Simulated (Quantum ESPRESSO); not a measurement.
# Band extrema and thermoelectric coefficients of KMgBr3 (invented, perovskite type), part 2 of 6

Wanted: the gap, valleys, effective masses and constant-relaxation-time transport of KMgBr3 (invented, perovskite type).

Quantum ESPRESSO 7.5; DFT PBE, scalar-relativistic, plane waves, GBRV ultrasoft pseudopotentials.

So far, gap on the ground-state mesh (eV): step 2 (a first look on a coarse mesh) 2.65.

## (3) Relaxing the structure

Gaps and masses hang on the geometry, which is therefore relaxed at this level first.

File relax.in:

```
&CONTROL
  calculation   = 'vc-relax'
  prefix        = 'x'
  outdir        = './tmp'
  pseudo_dir    = './pseudo'
  tprnfor       = .true.
  tstress       = .true.
  forc_conv_thr = 2.0d-05
  etot_conv_thr = 1.0d-07
  nstep         = 40
/
&SYSTEM
  ibrav       = 0
  nat         = 5
  ntyp        = 3
  ecutwfc     = 45.0
  ecutrho     = 270.0
  occupations = 'fixed'
  nbnd        = 22
/
&ELECTRONS
  conv_thr         = 1.0d-11
  mixing_beta      = 0.7
  electron_maxstep = 100
/
&IONS
/
&CELL
  press_conv_thr = 0.1
/
ATOMIC_SPECIES
 K      39.0983  K.upf
 Mg     24.3050  Mg.upf
 Br     79.9040  Br.upf
CELL_PARAMETERS angstrom
     5.360000000    0.000000000    0.000000000
     0.000000000    5.360000000    0.000000000
     0.000000000    0.000000000    5.360000000
ATOMIC_POSITIONS crystal
 K      0.000000000   0.000000000   0.000000000
 Mg     0.500000000   0.500000000   0.500000000
 Br     0.500000000   0.500000000   0.000000000
 Br     0.500000000   0.000000000   0.500000000
 Br     0.000000000   0.500000000   0.500000000
K_POINTS automatic
 4 4 4 0 0 0
```

Run with:

```console
OMP_NUM_THREADS=1 mpirun -n 4 pw.x -nk 4 -in relax.in > relax.out
```

What it wrote:

```text
[banner, memory and clock lines left out]
Program PWSCF v.7.5

     Message from routine setup:
     using ibrav=0 with symmetry is DISCOURAGED, use correct ibrav instead

     G-vector sticks info

     bravais-lattice index     =            0
     lattice parameter (alat)  =      10.1289  a.u.
     unit-cell volume          =    1039.1805 (a.u.)^3
     number of atoms/cell      =            5
     number of atomic types    =            3
     number of electrons       =        40.00
     number of Kohn-Sham states=           22
     kinetic-energy cutoff     =      45.0000  Ry
     charge density cutoff     =     270.0000  Ry
     scf convergence threshold =      1.0E-11
     mixing beta               =       0.7000
     number of iterations used =            8  plain     mixing
     energy convergence thresh.=      1.0E-07
     force convergence thresh. =      2.0E-05
     press convergence thresh. =      1.0E-01
     Exchange-correlation=  SLA  PW   PBX  PBC
                           (   1   4   3   4   0   0   0)
     nstep                     =           40

     celldm(1)=  10.128932  celldm(2)=   0.000000  celldm(3)=   0.000000
     celldm(4)=   0.000000  celldm(5)=   0.000000  celldm(6)=   0.000000

     crystal axes: (cart. coord. in units of alat)
               a(1) = (   1.000000   0.000000   0.000000 )
               a(2) = (   0.000000   1.000000   0.000000 )
               a(3) = (   0.000000   0.000000   1.000000 )

     reciprocal axes: (cart. coord. in units 2 pi/alat)
               b(1) = (  1.000000  0.000000  0.000000 )
               b(2) = (  0.000000  1.000000  0.000000 )
               b(3) = (  0.000000  0.000000  1.000000 )

     PseudoPot. # 1 for K  read from file:
     ./pseudo/K.upf
     Pseudo is Ultrasoft + core correction, Zval =  9.0
     Using radial grid of  841 points,  6 beta functions with:
                l(1) =   0
                l(2) =   0
                l(3) =   1
                l(4) =   1
                l(5) =   2
                l(6) =   2
     Q(r) pseudized with  6 coefficients,  rinner =    1.500   1.500   1.500
                                                       1.500   1.500

     PseudoPot. # 2 for Mg read from file:
     ./pseudo/Mg.upf
     Pseudo is Ultrasoft, Zval = 10.0
     Using radial grid of  821 points,  7 beta functions with:
                l(1) =   0
                l(2) =   0
                l(3) =   0
                l(4) =   1
                l(5) =   1
                l(6) =   2
                l(7) =   2
     Q(r) pseudized with  8 coefficients,  rinner =    1.200   1.200   1.200
                                                       1.200   1.200

     PseudoPot. # 3 for Br read from file:
     ./pseudo/Br.upf
     Pseudo is Ultrasoft + core correction, Zval =  7.0
     Using radial grid of  879 points,  6 beta functions with:
                l(1) =   0
                l(2) =   0
                l(3) =   1
[...]
Q(r) pseudized with  8 coefficients,  rinner =    1.100   1.100   1.100
                                                       1.100   1.100

     atomic species   valence    mass     pseudopotential
     K                 9.00    39.09830     K ( 1.00)
     Mg               10.00    24.30500     Mg( 1.00)
     Br                7.00    79.90400     Br( 1.00)

     48 Sym. Ops., with inversion, found

   Cartesian axes

     site n.     atom                  positions (alat units)
         1        K      tau(   1) = (   0.0000000   0.0000000   0.0000000  )
         2        Mg     tau(   2) = (   0.5000000   0.5000000   0.5000000  )
         3        Br     tau(   3) = (   0.5000000   0.5000000   0.0000000  )
         4        Br     tau(   4) = (   0.5000000   0.0000000   0.5000000  )
         5        Br     tau(   5) = (   0.0000000   0.5000000   0.5000000  )

     number of k points=    10
                       cart. coord. in units 2pi/alat
        k(    1) = (   0.0000000   0.0000000   0.0000000), wk =   0.0312500
        k(    2) = (   0.0000000   0.0000000   0.2500000), wk =   0.1875000
        k(    3) = (   0.0000000   0.0000000  -0.5000000), wk =   0.0937500
        k(    4) = (   0.0000000   0.2500000   0.2500000), wk =   0.3750000
        k(    5) = (   0.0000000   0.2500000  -0.5000000), wk =   0.3750000
        k(    6) = (   0.0000000  -0.5000000  -0.5000000), wk =   0.0937500
        k(    7) = (   0.2500000   0.2500000   0.2500000), wk =   0.2500000
        k(    8) = (   0.2500000   0.2500000  -0.5000000), wk =   0.3750000
        k(    9) = (   0.2500000  -0.5000000  -0.5000000), wk =   0.1875000
        k(   10) = (  -0.5000000  -0.5000000  -0.5000000), wk =   0.0312500

     Dense  grid:    78013 G-vectors     FFT dimensions: (  54,  54,  54)

     Smooth grid:    42379 G-vectors     FFT dimensions: (  45,  45,  45)

     Initial potential from superposition of free atoms

     starting charge      39.1963, renormalised to      40.0000
     Starting wfcs are   25 randomized atomic wfcs

     per-process dynamical memory:    70.0 Mb

     Self-consistent Calculation

     iteration #  1     ecut=    45.00 Ry     beta= 0.70
     Davidson diagonalization with overlap
     ethr =  1.00E-02,  avg # of iterations =  2.5

     Threshold (ethr) on eigenvalues was too large:
     Diagonalizing with lowered threshold

     Davidson diagonalization with overlap
     ethr =  5.83E-04,  avg # of iterations =  3.1

     total energy              =    -323.36322020 Ry
     estimated scf accuracy    <       0.21887366 Ry

     iteration #  2     ecut=    45.00 Ry     beta= 0.70
     Davidson diagonalization with overlap
     ethr =  5.47E-04,  avg # of iterations =  3.5

     total energy              =    -323.42272590 Ry
     estimated scf accuracy    <       0.01781554 Ry

     iteration #  3     ecut=    45.00 Ry     beta= 0.70
     Davidson diagonalization with overlap
     ethr =  4.45E-05,  avg # of iterations =  5.4

     total energy              =    -323.42674035 Ry
     estimated scf accuracy    <       0.00068453 Ry

     iteration #  4     ecut=    45.00 Ry     beta= 0.70
     Davidson diagonalization with overlap
     ethr =  1.71E-06,  avg # of iterations =  6.2

     total energy              =    -323.42696221 Ry
     estimated scf accuracy    <       0.00002164 Ry

     iteration #  5     ecut=    45.00 Ry     beta= 0.70
     Davidson diagonalization with overlap
     ethr =  5.41E-08,  avg # of iterations =  4.5

     total energy              =    -323.42697472 Ry
     estimated scf accuracy    <       0.00000034 Ry

     iteration #  6     ecut=    45.00 Ry     beta= 0.70
[...]
Pseudo is Ultrasoft, Zval = 10.0
     Using radial grid of  821 points,  7 beta functions with:
[...]
l(6) =   2
                l(7) =   2
     Q(r) pseudized with  8 coefficients,  rinner =    1.200   1.200   1.200
                                                       1.200   1.200

     PseudoPot. # 3 for Br read from file:
     ./pseudo/Br.upf
     Pseudo is Ultrasoft + core correction, Zval =  7.0
     Using radial grid of  879 points,  6 beta functions with:
                l(1) =   0
                l(2) =   0
                l(3) =   1
                l(4) =   1
                l(5) =   2
                l(6) =   2
     Q(r) pseudized with  8 coefficients,  rinner =    1.100   1.100   1.100
                                                       1.100   1.100

     atomic species   valence    mass     pseudopotential
     K                 9.00    39.09830     K ( 1.00)
     Mg               10.00    24.30500     Mg( 1.00)
     Br                7.00    79.90400     Br( 1.00)

     48 Sym. Ops., with inversion, found

   Cartesian axes

     site n.     atom                  positions (alat units)
         1        K      tau(   1) = (   0.0000000   0.0000000   0.0000000  )
         2        Mg     tau(   2) = (   0.4994641   0.4994641   0.4994641  )
         3        Br     tau(   3) = (   0.4994641   0.4994641   0.0000000  )
         4        Br     tau(   4) = (   0.4994641   0.0000000   0.4994641  )
         5        Br     tau(   5) = (   0.0000000   0.4994641   0.4994641  )

     number of k points=    10
                       cart. coord. in units 2pi/alat
        k(    1) = (   0.0000000   0.0000000   0.0000000), wk =   0.0312500
        k(    2) = (   0.0000000   0.0000000   0.2502682), wk =   0.1875000
        k(    3) = (   0.0000000   0.0000000  -0.5005365), wk =   0.0937500
        k(    4) = (   0.0000000   0.2502682   0.2502682), wk =   0.3750000
        k(    5) = (   0.0000000   0.2502682  -0.5005365), wk =   0.3750000
        k(    6) = (   0.0000000  -0.5005365  -0.5005365), wk =   0.0937500
        k(    7) = (   0.2502682   0.2502682   0.2502682), wk =   0.2500000
        k(    8) = (   0.2502682   0.2502682  -0.5005365), wk =   0.3750000
        k(    9) = (   0.2502682  -0.5005365  -0.5005365), wk =   0.1875000
        k(   10) = (  -0.5005365  -0.5005365  -0.5005365), wk =   0.0312500

     Dense  grid:    77605 G-vectors     FFT dimensions: (  54,  54,  54)

     Smooth grid:    42211 G-vectors     FFT dimensions: (  45,  45,  45)

     Initial potential from superposition of free atoms

     starting charge      39.1963, renormalised to      40.0000
     Starting wfcs are   25 randomized atomic wfcs

     per-process dynamical memory:    68.4 Mb

     Self-consistent Calculation

[...]
c_bands:  1 eigenvalues not converged
[...]
total energy              =    -323.42696925 Ry
[...]
iteration #  7     ecut=    45.00 Ry     beta= 0.70
     Davidson diagonalization with overlap
     ethr =  4.52E-10,  avg # of iterations =  5.9

     total energy              =    -323.42696949 Ry
     estimated scf accuracy    <       0.00000008 Ry

     iteration #  8     ecut=    45.00 Ry     beta= 0.70
     Davidson diagonalization with overlap
     ethr =  1.92E-10,  avg # of iterations =  2.0

     total energy              =    -323.42696950 Ry
     estimated scf accuracy    <          3.2E-09 Ry

     iteration #  9     ecut=    45.00 Ry     beta= 0.70
     Davidson diagonalization with overlap
     ethr =  7.93E-12,  avg # of iterations =  5.8

     total energy              =    -323.42696950 Ry
     estimated scf accuracy    <          7.6E-10 Ry

     iteration # 10     ecut=    45.00 Ry     beta= 0.70
     Davidson diagonalization with overlap
     ethr =  1.89E-12,  avg # of iterations =  1.6

     total energy              =    -323.42696950 Ry
     estimated scf accuracy    <          2.8E-10 Ry

     iteration # 11     ecut=    45.00 Ry     beta= 0.70
     Davidson diagonalization with overlap
     ethr =  6.93E-13,  avg # of iterations =  3.4

     total energy              =    -323.42696950 Ry
     estimated scf accuracy    <          1.9E-11 Ry

     iteration # 12     ecut=    45.00 Ry     beta= 0.70
     Davidson diagonalization with overlap
     ethr =  1.00E-13,  avg # of iterations =  3.4

     total energy              =    -323.42696950 Ry
     estimated scf accuracy    <          3.1E-12 Ry

     iteration # 13     ecut=    45.00 Ry     beta= 0.70
     Davidson diagonalization with overlap
     ethr =  1.00E-13,  avg # of iterations =  1.0

     total energy              =    -323.42696950 Ry
     estimated scf accuracy    <          1.1E-13 Ry

     iteration # 14     ecut=    45.00 Ry     beta= 0.70
     Davidson diagonalization with overlap
     ethr =  1.00E-13,  avg # of iterations =  1.0

     End of self-consistent calculation

          k = 0.0000 0.0000 0.0000 (  5257 PWs)   bands (ev):

[...]
k = 0.0000 0.0000 0.2503 (  5270 PWs)   bands (ev):

[...]
k = 0.0000 0.0000-0.5005 (  5294 PWs)   bands (ev):

[...]
k = 0.0000 0.2503 0.2503 (  5287 PWs)   bands (ev):

[...]
k = 0.0000 0.2503-0.5005 (  5280 PWs)   bands (ev):

[...]
k = 0.0000-0.5005-0.5005 (  5280 PWs)   bands (ev):

[...]
1.1564   1.1564   1.2694   2.3404   9.1313   9.3321

          k = 0.2503 0.2503 0.2503 (  5286 PWs)   bands (ev):

   -72.7228 -39.4851 -39.4851 -39.4850 -26.4678 -11.1299 -10.7573 -10.7573
    -9.9253  -9.9253  -9.9098  -1.4183   0.1939   0.1939   0.5386   0.8704
     0.8704   1.9477   1.9493   1.9493   6.9695   8.1863

          k = 0.2503 0.2503-0.5005 (  5286 PWs)   bands (ev):

   -72.7228 -39.4851 -39.4850 -39.4850 -26.4677 -11.0143 -10.8732 -10.7469
    -9.9337  -9.9177  -9.9127  -1.6525   0.2661   0.4097   0.4678   0.5068
     1.1035   1.8477   1.9456   2.0724   7.8606   8.6031

          k = 0.2503-0.5005-0.5005 (  5292 PWs)   bands (ev):

   -72.7228 -39.4851 -39.4851 -39.4850 -26.4676 -10.8712 -10.8693 -10.8693
    -9.9328  -9.9234  -9.9234  -1.9590   0.0846   0.4192   0.4192   0.7050
     1.2761   1.9533   1.9533   2.3499   8.2641   8.6525

          k =-0.5005-0.5005-0.5005 (  5232 PWs)   bands (ev):

   -72.7228 -39.4850 -39.4850 -39.4850 -26.4675 -10.8538 -10.8538 -10.8538
    -9.9387  -9.9387  -9.9387  -2.3009   0.1537   0.1537   0.1537   1.2828
     1.2828   2.3594   2.3594   2.3594   7.7029   8.0115

     highest occupied, lowest unoccupied level (ev):     2.3594    5.0241

!    total energy              =    -323.42696950 Ry
     estimated scf accuracy    <          2.6E-16 Ry

     The total energy is the sum of the following terms:
     one-electron contribution =    -156.64735214 Ry
     hartree contribution      =      86.67285948 Ry
     xc contribution           =    -104.53798204 Ry
     ewald contribution        =    -148.91449481 Ry

     convergence has been achieved in  14 iterations

     Forces acting on atoms (cartesian axes, Ry/au):

     atom    1 type  1   force =     0.00000000    0.00000000    0.00000000
     atom    2 type  2   force =     0.00000000    0.00000000    0.00000000
     atom    3 type  3   force =     0.00000000    0.00000000    0.00000000
     atom    4 type  3   force =     0.00000000    0.00000000    0.00000000
     atom    5 type  3   force =     0.00000000    0.00000000    0.00000000

     Total force =     0.000000     Total SCF correction =     0.000000

     Computing stress (Cartesian axis) and pressure

          total   stress  (Ry/bohr**3)                   (kbar)     P=       -0.02
  -0.00000012   0.00000000   0.00000000           -0.02        0.00        0.00
   0.00000000  -0.00000012   0.00000000            0.00       -0.02        0.00
   0.00000000   0.00000000  -0.00000012            0.00        0.00       -0.02

     XML data file, charge density, pseudopotentials, collected wavefunctions
```

Run time: 2.3 min. Hardware: 4 MPI ranks of Intel Xeon Platinum 8488C (Sapphire Rapids), shared host; peak memory 0.19 GiB; 9.2 min of CPU time.

Relaxation path:

| step | energy less that of the first step (eV) | largest force (eV/Å) | volume (Å³) |
| --- | --- | --- | --- |
| 1 | 0.0000 | 0.0000 | 153.99 |
| 2 | 0.0000 | 0.0000 | 153.92 |
| 3 | -0.0001 | 0.0000 | 153.83 |
| 4 | -0.0001 | 0.0000 | 153.68 |
| 5 | -0.0001 | 0.0000 | 153.50 |
| 6 | -0.0001 | 0.0000 | 153.50 |
| 7 | 0.0001 | 0.0000 | 153.50 |

| conventional cell, symmetrised | before | after | change |
| --- | --- | --- | --- |
| a (Å) | 5.360 | 5.354 | -0.1 % |
| b (Å) | 5.360 | 5.354 | -0.1 % |
| c (Å) | 5.360 | 5.354 | -0.1 % |
| volume (Å³/atom) | 30.80 | 30.70 | -0.3 % |

This step gave:

| Item | Value |
| --- | --- |
| free energy | -4400.4481 eV |
| volume per atom | 30.70 Å³ |
| pressure | -0.002 GPa |
| gap on the ground-state mesh | 2.665 eV |

The cell shrank by 0.3 % in volume.

(Part 2 of 6 ends here.)

[Launcher and loader lines and one remark on files are left out of these logs.]

[Logs are printed without paths, hosts, clocks, repeated set-up lines and the standing remarks that a program may print on its own settings, such as how far it seeks lower states.]

[Hosts, paths, dates, database ids (printed as entryN), source tags and the programs' standing remarks are cut or masked in the printed files.]
